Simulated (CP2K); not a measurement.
Consider phenol at its PBE geometry (Å).

```xyz
13

O     2.4551   -0.3934   -0.3555
C     1.1055   -0.1884   -0.1628
C     0.2320   -1.2091   -0.5570
C    -1.1425   -1.0372   -0.3855
C    -1.6534    0.1389    0.1759
C    -0.7716    1.1490    0.5699
C     0.6064    0.9901    0.4039
H     2.9332    0.3874   -0.0256
H     0.6408   -2.1197   -0.9937
H    -1.8210   -1.8323   -0.6955
H    -2.7272    0.2649    0.3055
H    -1.1534    2.0703    1.0097
H     1.2960    1.7795    0.7108
```

Method: CP2K XAS_TDP, all-electron GAPW, PBEh(45%), aug-cc-pVDZ, TDA, GW2X-corrected core level, no relativity.

Q: Where do the O K-edge lines lie, and how strong are they?

Leading lines: O1 536.09 eV. The leading line of an atom is its first one with 35 % of the strongest within 2.5 eV of its lowest line over the strength cut. Core ionisation energies at this level: O1 539.28 eV.

The first six lines of each atom with a strength over 0.0015:

```
                  atom  energy (eV)  states  strength, one atom  above the computed threshold
O1 (bonded to C and H)       536.09       1              0.0190                              
                             536.84       1              0.0100                              
                             538.24       1              0.0076                              
                             538.31       1              0.0056                              
                             538.82       1              0.0121                              
                             539.00       1              0.0049
```

Lines are vertical, at one geometry, with no vibrational structure. GW2X ionisation energies and lines can be off by 1 to 2 eV either way, and a good line position may hide errors that cancel. These values hold no scalar relativity, about 0.4 eV for O 1s. Rydberg lines, and the discretised continuum above threshold, depend on the basis and the box.

The run (CP2K, core-level spectrum, PBEh(45%), all-electron, C6H6O, 13 atoms, basis aug-cc-pVDZ) took 18 s on 4 threads of Arm Neoverse V2, shared host.

[Banner, clock and machine lines of the logs are left out without a mark of their own.]

[Logs are printed without paths, hosts, clocks, repeated set-up lines and the standing remarks that a program may print on its own settings, such as how far it seeks lower states.]

[Hosts, paths, dates, database ids (printed as entryN), source tags and the programs' standing remarks are cut or masked in the printed files.]
